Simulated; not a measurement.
## Bands, cutoff and cost in G0W0 for TeWS (2H monolayer)

How do accuracy and time trade against each other in G0W0 on TeWS (2H monolayer)?

Calculated with an electronic-structure code; G0W0 on PBE, plane waves, PAW; PAW set soft_1.

## Step 1: The structure

The cell holds 3 atoms: 1 W, 1 S and 1 Te. Cell: a = 3.329 Å, b = 3.329 Å, c = 30.000 Å, α = 90.0°, β = 90.0°, γ = 120.0°. Vacuum lies along c.

The structure was relaxed with PBE-D3(BJ). The runs that relaxed it are not among those shown. Spin-orbit coupling is left out unless a step names it. The Coulomb interaction is cut off across the vacuum.

## Step 2: 141 empty bands, screening to 36 eV

G0W0 replaces the xc potential by the self-energy, built once from these orbitals. Only a window of levels is corrected, while the sums run over the empty bands that the input names. This step takes PAW set soft_1 files.

File input.yaml:

```yaml
crystal:
  lattice:
    - [3.3292565399, 0.0, 0.0]
    - [-1.6646282699, 2.8832207392, 0.0]
    - [0.0, 0.0, 30.0]
  atoms:
    - { symbol: W, position: [0.3333333333, 0.6666666667, 0.5071854417] }
    - { symbol: S, position: [0.6666666667, 0.3333333333, 0.5567934964] }
    - { symbol: Te, position: [0.6666666667, 0.3333333333, 0.4432065036] }
  periodic: [true, true, false]
kpoints:
  mp_grid: { grid: [6, 6, 1] }
hamiltonian:
  xc: pbe
  pseudopotentials: { kind: paw, paw: { folder: soft_1 } }
scf:
  occupations: { method: fixed }
gw:
  n_empty_bands: 141
  ecut_chi: 36
  qp_bands: [v2, c2]
  qp_kpoints: band_edges
  screening: { model: contour_deformation }
```

Command:

```bash
$ dft run input.yaml --threads 4 --pin off --max-ram 17510MiB --backend cpu --events-out ev --progress --plain --runs-dir out
```

Numbers of over 12 decimals in the logs are rounded to 6 here.

What it wrote:

```text
Engine: dft, aarch64-unknown-linux-gnu
Pseudopotentials: kind: paw
Pseudopotential: W, paw, valence charge 14, recommended cutoff 420 eV (normal), soft_1/W.paw
Pseudopotential: S, paw, valence charge 6, recommended cutoff 420 eV (normal), soft_1/S.paw
Pseudopotential: Te, paw, valence charge 16, recommended cutoff 420 eV (normal), soft_1/Te.paw
Functional definition: PBE
  parameter kappa = 0.804
  parameter beta = 0.066725
  exchange = pbe_x(kappa = kappa, mu = beta*pi^2/3)
  correlation = pbe_c(beta = beta)
Crystal: 3 atoms, lattice volume = 287.969 Å³
Basis set: ecut = 420 eV, 5705 PW (Γ)
Bands: 22, of which v1, the nominal top of the filled ones, is band 18 counted from 1 (17 counted from 0)
Symmetry: 6 space group operations
Space group: P3m1 (ITA 156), of the structure as read, at distance tolerance 6.6e-5 Å
k-points: 7 of 36 (time reversal used)
Non-local potential: W, projectors of the file, l = 0: 3, l = 1: 2, l = 2: 2, l = 3: 1
Non-local potential: S, projectors of the file, l = 0: 2, l = 1: 2, l = 2: 1
Non-local potential: Te, projectors of the file, l = 0: 2, l = 1: 2, l = 2: 2, l = 3: 1
PAW form: soft (Blöchl's): semilocal exchange-correlation on the pseudo side does not see the compensation charge
PAW one-centre angular grid: W, 590 points (default); XC on 64 Gauss nodes
PAW one-centre angular grid: S, 110 points (default); XC on 64 Gauss nodes
PAW one-centre angular grid: Te, 590 points (default); XC on 64 Gauss nodes
Initial density: superposition of atomic densities (neutral atoms: chi_scale 0, normalization atom)
Initial wavefunctions: pseudopotential atomic-orbital guess
Functional: x = pbe(κ = 0.804, μ = 0.219515), c = pbe(β = 0.066725)
SCF iter   1: F=—  HF=-18269.649762 eV  |F-HF|=—  |Δ(HF+E_count)|=         —  Δρ=1.73e-2  dr2=3.63e0  ethr=3.10e-3  ⟨swp⟩=7.3  Hψ=923  notcnv=0  defer=14
preconditioner: auto → Resta (q_TF=auto, 1.929 Å⁻¹)  ε∞=2.3  [insulator: Δε(μ)=1.438 eV  Ē_g=8.157 eV  n_scr=18 (ndim 8)  ℏωp=9.3 eV  f_vac=0.748  ε∞_Penn≈2.3  vacuum switching on, ρ_ref=4.8e-3 e/Å³]
SCF iter   2: F=—  HF=-18269.880245 eV  |F-HF|=—  |Δ(HF+E_count)|=   2.30e-1  Δρ=1.59e-2  dr2=8.96e0  ethr=3.10e-3  ⟨swp⟩=7.0  Hψ=532  notcnv=0  defer=11  recentre
SCF iter   3: F=—  HF=-18269.274370 eV  |F-HF|=—  |Δ(HF+E_count)|=   6.06e-1  Δρ=1.05e-2  dr2=9.66e-1  ethr=3.10e-3  ⟨swp⟩=5.9  Hψ=423  notcnv=0  defer=13
SCF iter   4: F=—  HF=-18269.138903 eV  |F-HF|=—  |Δ(HF+E_count)|=   1.35e-1  Δρ=2.75e-3  dr2=1.35e-2  ethr=2.68e-3  ⟨swp⟩=3.3  Hψ=297  notcnv=0  defer=12
SCF iter   5: F=—  HF=-18269.139002 eV  |F-HF|=—  |Δ(HF+E_count)|=   9.90e-5  Δρ=7.49e-4  dr2=1.76e-3  ethr=3.76e-5  ⟨swp⟩=4.1  Hψ=398  notcnv=0  defer=14
SCF iter   6: F=—  HF=-18269.138890 eV  |F-HF|=—  |Δ(HF+E_count)|=   1.12e-4  Δρ=1.83e-4  dr2=1.13e-4  ethr=4.88e-6  ⟨swp⟩=3.6  Hψ=346  notcnv=0  defer=14
SCF iter   7: F=—  HF=-18269.138907 eV  |F-HF|=—  |Δ(HF+E_count)|=   1.74e-5  Δρ=7.48e-5  dr2=2.88e-5  ethr=3.15e-7  ⟨swp⟩=3.1  Hψ=316  notcnv=0  defer=14
SCF iter   8: F=—  HF=-18269.138910 eV  |F-HF|=—  |Δ(HF+E_count)|=   3.35e-6  Δρ=5.50e-5  dr2=2.75e-5  ethr=8.00e-8  ⟨swp⟩=3.1  Hψ=295  notcnv=0  defer=14
SCF iter   9: F=—  HF=-18269.138907 eV  |F-HF|=—  |Δ(HF+E_count)|=   2.93e-6  Δρ=1.40e-5  dr2=1.45e-6  ethr=7.64e-8  ⟨swp⟩=2.4  Hψ=195  notcnv=0  defer=14
SCF iter  10: F=-18269.138907 eV  HF=-18269.138907 eV  |F-HF|=4.29e-8  |Δ(HF+E_count)|=   8.83e-9  Δρ=4.69e-6  dr2=7.09e-8  ethr=2.78e-10  ⟨swp⟩=12.4  Hψ=1266  notcnv=0
SCF 1 converged in 10 iterations: F = -18269.138907 eV  dr2 = 7.09e-8
  greatest PAW one-centre occupation: 0.999 electrons in one spin orbital (limit 2), on the W atom at site 0 (counted from 0), in its partial waves of l = 0
NSCF: frozen V_eff on 7 k-points
G₀W₀ screening: q 1/7
[... further progress lines ...]
SCF converged after 10 iterations
Free energy (F): -18269.138907 eV
Harris-Foulkes:  -18269.138907 eV  (|F-HF|=4.29e-8)
Internal energy: -18269.138907 eV  (E = F + TS)
E sigma→0 (E₀):  -18269.138907 eV
Fermi energy:    -5.040643 eV
--- Per-component energies (eV) ---
  E_band       = -1018.563709
  E_kinetic    = 701.043111
  E_local      = -74542.647824  (includes V_loc(G=0)·N_el)
  E_nonlocal   = 76.083490
  E_hartree    = 36866.222294
  E_xc         = -479.081045
  E_vxc        = -416.135134  (∫ρ·V_xc dr)
  E_paw        = -13858.460305  (= ΣΔE_a)
  E_vpaw       = -569.338003  (= ΣTr[D̂ρ^β])
  E_aug_tail   = 0.000235  (compensation charges beyond the density's cutoff)
  E_ewald      = 32967.701138
  E_smearing   = -0.000000  (= −TS)
  E_closure    = -0.000000  (closes the sum)
  Σ components = -18269.138907   (vs F -18269.138907, Δ=0.00e0)
--- Band table (eV; the first three rows and the last of 7) ---
  k-point 0: bands = [... 14 lower, -7.8089, -5.8757, -5.8757, -5.0406, -2.2733 (-2.2733°), -2.2733 (-2.2733°), -1.4335, -1.2296]
  k-point 1: bands = [... 14 lower, -7.7311, -6.6027, -6.1316, -5.3094, -2.9609, -2.3174, -2.2893, -1.3416]
  k-point 2: bands = [... 14 lower, -8.0011, -7.2186, -6.0939, -5.9095, -3.4129, -2.7989, -1.6510, -0.8980]
  k-point 6: bands = [... 14 lower, -8.6826, -8.5128, -7.2454, -5.2910, -3.6184, -2.5828, -1.6385, -0.3217]
  ° read free of the cell's end (the report's vacuum.weakly_bound_levels)
--- G₀W₀: contour deformation, 7 samples at zero and on the imaginary axis and 2 off it, 36 q-points, 141 empty bands' worth ---
  eigenvalues of the whole cell's RPA ε∞ on this k-mesh (on a slab, of 1 + 4πα/V) = 1.1845, 4.5084, 4.5084; static W/v taken at q = 0 is 0.431372
  gw.qp_kpoints: band_edges: 7 of 7 stored k-points solved, in 1 pass; an edge of the gap read off the rows below is read off those points alone
    ik  band        ε_KS         Σx   Σc(E_QP)       V_xc       Z   E_QP_lin       E_QP  E_QP is
     0    17     -5.8757   -19.7018     1.3922   -18.5785  0.7320    -5.6087    -5.6069  root
     0    18     -5.0406   -17.6690     1.1605   -16.6344  0.7313    -4.9150    -4.9147  root
     0    19     -2.2733   -13.7758    -3.4926   -18.2057  0.7248    -1.2979    -1.3361  root
     0    20     -2.2733   -13.7758    -3.4926   -18.2057  0.7248    -1.2979    -1.3361  root
     1    17     -6.1316   -19.2943     1.5178   -17.9965  0.7294    -5.9129    -5.9116  root
     1    18     -5.3094   -18.3374     1.4165   -17.0754  0.7277    -5.1555    -5.1549  root
     1    19     -2.9609   -12.4867    -3.1569   -16.4513  0.7429    -2.1269    -2.1531  root
     1    20     -2.3174   -13.2435    -3.6462   -17.7704  0.7316    -1.4056    -1.4367  root
     2    17     -6.0939   -18.1254     1.7478   -16.4745  0.7169    -5.9974    -5.9971  root
     2    18     -5.9095   -18.3847     1.6296   -16.9034  0.7394    -5.7618    -5.7612  root
     2    19     -3.4129   -13.1059    -3.2840   -17.1848  0.7380    -2.5949    -2.6179  root
     2    20     -2.7989   -14.9051    -3.4617   -19.2781  0.7245    -1.8506    -1.8877  root
     3    17     -5.9719   -17.6193     1.7307   -15.9285  0.7253    -5.9320    -5.9319  root
     3    18     -5.6879   -17.5728     1.6947   -15.9796  0.7475    -5.5867    -5.5865  root
     3    19     -2.8943   -12.5341    -3.6012   -16.8889  0.7308    -2.1152    -2.1407  root
     3    20     -2.7431   -16.3107    -3.8555   -21.1354  0.7140    -1.7293    -1.7739  root
     4    17     -6.7270   -17.6896     1.9311   -15.7703  0.7295    -6.7152    -6.7152  root
     4    18     -5.5023   -18.6900     1.5140   -17.3503  0.7294    -5.3288    -5.3280  root
     4    19     -3.6704   -13.1612    -2.9802   -16.9353  0.7429    -2.8560    -2.8765  root
     4    20     -2.7826   -14.0476    -3.5931   -18.5180  0.7269    -1.8705    -1.9054  root
     5    17     -7.0659   -18.1539     2.4863   -15.6281  0.7198    -7.1055    -7.1054  root
     5    18     -5.5199   -17.9434     1.2313   -16.8698  0.7320    -5.3629    -5.3623  root
     5    19     -3.3049   -13.7609    -3.2452   -17.8116  0.7335    -2.4752    -2.4994  root
     5    20     -2.5443   -15.6566    -3.9477   -20.5450  0.7113    -1.5583    -1.6037  root
     6    17     -7.2454   -18.8158     2.6100   -16.2027  0.7157    -7.2485    -7.2485  root
     6    18     -5.2910   -17.8058     0.8064   -17.1908  0.7339    -5.1005    -5.0997  root
     6    19     -3.6184   -15.2560    -3.2360   -19.3908  0.7292    -2.6907    -2.7196  root
     6    20     -2.5828   -13.0440    -3.4982   -17.3695  0.7333    -1.7268    -1.7555  root
```

Elapsed: 33 s, on 4 threads of Arm Neoverse V2, shared host; peak memory 1.2 GiB.

Reading the cycles: dr2 is the Hartree energy of the density residual (eV), the measure of convergence; HF is the Harris–Foulkes estimate of the energy, which meets the free energy F at convergence.

This step gave:

| Property | Result |
| --- | --- |
| bands summed | 159 |
| plane waves in the screening matrix | 155 |
| q-points in the mesh | 36 |
| G0W0 gap on the mesh | 2.038 eV |
| k of the valence top | 0, 0, 0 |
| k of the conduction bottom | 0.1667, 0.1667, 0 |
| starting gap on the mesh | 1.370 eV |
| Z at the valence top | 0.7313 |
| Z at the conduction bottom | 0.7429 |
| least direct G0W0 gap on the computed points | 2.380 eV |

The gap on the mesh goes from 1.37 eV to 2.04 eV, a correction of +0.67 eV. Between the two edge states, bare exchange in place of the xc potential would open the gap by 4.81 eV, and correlation takes back 4.14 eV.

## Step 3: 342 empty bands, screening to 65 eV

Another rung: the empty bands reach about as high as the screening cutoff, so the two stay in balance.

Changes to input.yaml since step 2:

```diff
@@ -17,5 +17,6 @@
   occupations: { method: fixed }
+  convergence: { dr2_threshold: 1.0e-10 }
 gw:
-  n_empty_bands: 141
-  ecut_chi: 36
+  n_empty_bands: 342
+  ecut_chi: 65.0
   qp_bands: [v2, c2]
```

What it wrote:

```text
[...]
Crystal: 3 atoms, lattice volume = 287.969 Å³
Basis set: ecut = 420 eV, 5705 PW (Γ)
Bands: 22, of which v1, the nominal top of the filled ones, is band 18 counted from 1 (17 counted from 0)
[... 1 set-up line as in the run before ...]
[...]
k-points: 7 of 36 (time reversal used)
[...]
SCF iter   1: F=—  HF=-18269.649762 eV  |F-HF|=—  |Δ(HF+E_count)|=         —  Δρ=1.73e-2  dr2=3.63e0  ethr=3.10e-3  ⟨swp⟩=7.3  Hψ=923  notcnv=0  defer=14
[...]
SCF iter  14: F=-18269.138907 eV  HF=-18269.138907 eV  |F-HF|=3.64e-11  |Δ(HF+E_count)|=  3.64e-12  Δρ=3.06e-8  dr2=4.50e-12  ethr=1.00e-12  ⟨swp⟩=11.6  Hψ=912  notcnv=0
SCF 1 converged in 14 iterations: F = -18269.138907 eV  dr2 = 4.50e-12
[...]
NSCF: frozen V_eff on 7 k-points
G₀W₀ screening: q 1/7
[... further progress lines ...]
SCF converged after 14 iterations
Free energy (F): -18269.138907 eV
[...]
Internal energy: -18269.138907 eV  (E = F + TS)
E sigma→0 (E₀):  -18269.138907 eV
Fermi energy:    -5.040482 eV
[...]
--- Band table (eV; the first three rows and the last of 7) ---
  k-point 0: bands = [... 14 lower, -7.8087, -5.8756, -5.8756, -5.0405, -2.2732 (-2.2732°), -2.2732 (-2.2732°), -1.4334, -1.2295]
  k-point 1: bands = [... 14 lower, -7.7309, -6.6025, -6.1314, -5.3092, -2.9608, -2.3173, -2.2892, -1.3415]
  k-point 2: bands = [... 14 lower, -8.0009, -7.2185, -6.0938, -5.9093, -3.4127, -2.7988, -1.6508, -0.8979]
  k-point 6: bands = [... 14 lower, -8.6824, -8.5127, -7.2453, -5.2909, -3.6182, -2.5827, -1.6384, -0.3215]
  ° read free of the cell's end (the report's vacuum.weakly_bound_levels)
[...]
0    17     -5.8756   -19.7019     1.0630   -18.5785  0.7247    -5.9360    -5.9359  root
     0    18     -5.0405   -17.6690     0.8818   -16.6345  0.7239    -5.1938    -5.1932  root
     0    19     -2.2732   -13.7759    -3.8014   -18.2057  0.7160    -1.6300    -1.6448  root
     0    20     -2.2732   -13.7759    -3.8014   -18.2057  0.7160    -1.6300    -1.6448  root
     1    17     -6.1314   -19.2943     1.1939   -17.9965  0.7223    -6.2356    -6.2353  root
     1    18     -5.3092   -18.3375     1.1269   -17.0755  0.7200    -5.4448    -5.4443  root
     1    19     -2.9608   -12.4868    -3.4553   -16.4514  0.7367    -2.4424    -2.4515  root
     1    20     -2.3173   -13.2435    -3.9307   -17.7705  0.7243    -1.7076    -1.7211  root
[...]
6    17     -7.2453   -18.8158     2.3294   -16.2028  0.7093    -7.5296    -7.5289  root
     6    18     -5.2909   -17.8059     0.5060   -17.1908  0.7274    -5.4002    -5.3999  root
     6    19     -3.6182   -15.2560    -3.5562   -19.3909  0.7210    -3.0293    -3.0394  root
     6    20     -2.5827   -13.0440    -3.7748   -17.3695  0.7269    -2.0205    -2.0319  root
```

It took 2.3 min on 4 threads; peak memory 2.9 GiB.

This step gave:

| Item | Value |
| --- | --- |
| bands summed | 360 |
| plane waves in the screening matrix | 339 |
| q-points in the mesh | 36 |
| G0W0 gap on the mesh | 2.031 eV |
| k of the valence top | 0, 0, 0 |
| k of the conduction bottom | 0.1667, 0.1667, 0 |
| starting gap on the mesh | 1.370 eV |
| Z at the valence top | 0.7239 |
| Z at the conduction bottom | 0.7366 |
| least direct G0W0 gap on the computed points | 2.360 eV |

Against the run with 6×6×1 mesh, 141 empty bands, screening to 36 eV, PAW set soft_1 files, the gap moves by −0.007 eV.

## Step 4: The runs together

Times are wall times on 4 threads of Arm Neoverse V2, shared host, good to a factor of about two.

```tsv
mesh	files	frequency	bands summed	cutoff (eV)	start (eV)	G0W0 (eV)	time	host memory (GiB)
6×6×1	PAW set soft_1	contour deformation	159	36	1.370	2.038	33 s	1.2
6×6×1	PAW set soft_1	contour deformation	360	65	1.370	2.031	2.3 min	2.9
```

How the two edges are built up, in eV (the quasiparticle level is the starting level plus Σx plus Σc less Vxc):

```tsv
run	edge	start	Σx	Σc	Vxc	Z	QP
159 bands	valence top	-5.04	-17.67	1.16	-16.63	0.73	-4.91
159 bands	conduction bottom	-3.67	-13.16	-2.98	-16.94	0.74	-2.88
360 bands	valence top	-5.04	-17.67	0.88	-16.63	0.72	-5.19
360 bands	conduction bottom	-3.67	-13.16	-3.27	-16.94	0.74	-3.16
```

## Step 5: Results

```yaml
159_bands_36_ev: 2.038 eV
360_bands_65_ev: 2.031 eV
estimated_limit_in_bands_and_cutoff: 2.02 eV
mesh_and_start: 6×6×1, PBE
```

A line in one over the bands through the two rungs gives 2.02 eV, −0.01 eV from the top rung; with two points alone it is an unchecked estimate. The rungs stand 0.01 eV (159 bands) and 0.01 eV (360 bands) from it. From 159 to 360 bands the gap moves by −0.01 eV while the time grows 4.2-fold. Σc changes by −0.28 eV at the valence top and −0.29 eV at the conduction bottom, so the levels themselves move more than the gap between them. The mesh in the plane is coarse for a sheet; gap and any exciton binding can still move on denser ones. The many-body steps are scalar-relativistic: spin-orbit coupling is not in them.

[Paths, hosts, dates, memory and timing lines, banners, echoed tables and standing remarks are left out of the program output.]

[Logs are printed without paths, hosts, clocks, repeated set-up lines and the standing remarks that a program may print on its own settings, such as how far it seeks lower states.]

[Runs of the session that timed out or met a known fault of the program may be left out.]

[Cells called generated may have been cut or substituted from an entry of the Crystallography Open Database or the Materials Project.]

[Hosts, paths, dates, database ids (printed as entryN), source tags and the programs' standing remarks are cut or masked in the printed files.]
